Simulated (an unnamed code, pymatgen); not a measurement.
**What does Li₄In look like in a diffractometer?**

Space group R-3m (no. 166), a = 3.1395 Å, c = 36.5662 Å.

```csv
site,atom,x,y,z
3a,In,0,0,0
6c,Li,2/3,1/3,0.7308
6c,Li,0,0,0.7991
```

The structure is made up (other elements in a known structure type) and was relaxed with DFT (PBEsol) in that symmetry; it need not be stable.

Predict the lines for Cu Kα (mean) X-rays, λ = 1.54184 Å, 5° to 90° (the 25 strongest lines), with no thermal factor.

| 2θ (°) | d (Å) | I | hkl |
| --- | --- | --- | --- |
| 7.253 | 12.1887 | 100.0 | 003 |
| 14.534 | 6.0944 | 22.9 | 006 |
| 21.876 | 4.0629 | 8.9 | 009 |
| 29.310 | 3.0472 | 4.2 | 0 0 12 |
| 33.037 | 2.7114 | 9.5 | 101 |
| 33.316 | 2.6893 | 9.2 | 012 |
| 34.413 | 2.6061 | 8.5 | 104 |
| 35.216 | 2.5485 | 12.1 | 015 |
| 36.872 | 2.4377 | 3.5 | 0 0 15 |
| 37.283 | 2.4118 | 6.7 | 107 |
| 38.527 | 2.3367 | 6.4 | 018 |
| 41.383 | 2.1818 | 7.6 | 1 0 10 |
| 42.976 | 2.1046 | 4.6 | 0 1 11 |
| 46.451 | 1.9549 | 3.8 | 1 0 13 |
| 48.320 | 1.8836 | 3.2 | 0 1 14 |
| 52.293 | 1.7495 | 2.5 | 1 0 16 |
| 54.388 | 1.6869 | 2.1 | 0 1 17 |
| 58.783 | 1.5708 | 1.7 | 1 0 19 |
| 58.827 | 1.5698 | 2.6 | 110 |
| 59.361 | 1.5569 | 3.4 | 113 |
| 60.947 | 1.5201 | 3.1 | 116 |
| 61.078 | 1.5172 | 2.3 | 0 1 20 |
| 63.537 | 1.4643 | 2.7 | 119 |
| 67.070 | 1.3955 | 2.2 | 1 1 12 |
| 71.482 | 1.3198 | 2.9 | 1 1 15 |

The strongest lines are 003 at 7.25°, 006 at 14.53° and 015 at 35.22°. These are simulated lines (pymatgen; kinematic powder X-ray diffraction, neutral independent atoms without anomalous dispersion, Lorentz-polarisation factor of an unpolarised beam without monochromator). In this Laue class inequivalent planes fall at the same angle; a line is named by one strong member, which may differ between radiations.

Intensity goes as |F|² × multiplicity × Lorentz-polarisation factor, with F = Σ f exp(−B s²) × Σ exp 2πi(hx + ky + lz) over the elements, s = sin θ/λ (f in electrons):

| hkl | s (Å⁻¹) | In: f·T × phase sum | Li: f·T × phase sum | abs F | m | LP | I |
| --- | --- | --- | --- | --- | --- | --- | --- |
| 003 | 0.041 | 48.30 × (3.00) | 2.79 × (-2.67) | 137.5 | 2 | 496.9 | 100.0 |
| 015 | 0.196 | 39.88 × (3.00) | 1.74 × (11.98) | 140.5 | 6 | 19.1 | 12.1 |
| 0 0 15 | 0.205 | 39.36 × (3.00) | 1.72 × (11.81) | 138.4 | 2 | 17.3 | 3.5 |

For 003, |F| is 77 % of what all atoms in phase would give; for 003 it is 77 %.

Wall times of the underlying runs (Li4In), all on 4 threads of Arm Neoverse V2, shared host:

| program | run | level | atoms | k-mesh | cutoff | wall time |
| --- | --- | --- | --- | --- | --- | --- |
| pymatgen | X-ray powder pattern | – | – | – | – | 1.2 s |
| unnamed code | cell relaxation | PBEsol | 5 | 10×10×10 | 420 eV | 12 s |

[Logs are printed without paths, hosts, clocks, repeated set-up lines and the standing remarks that a program may print on its own settings, such as how far it seeks lower states.]

[A formula made up here can match a known compound.]
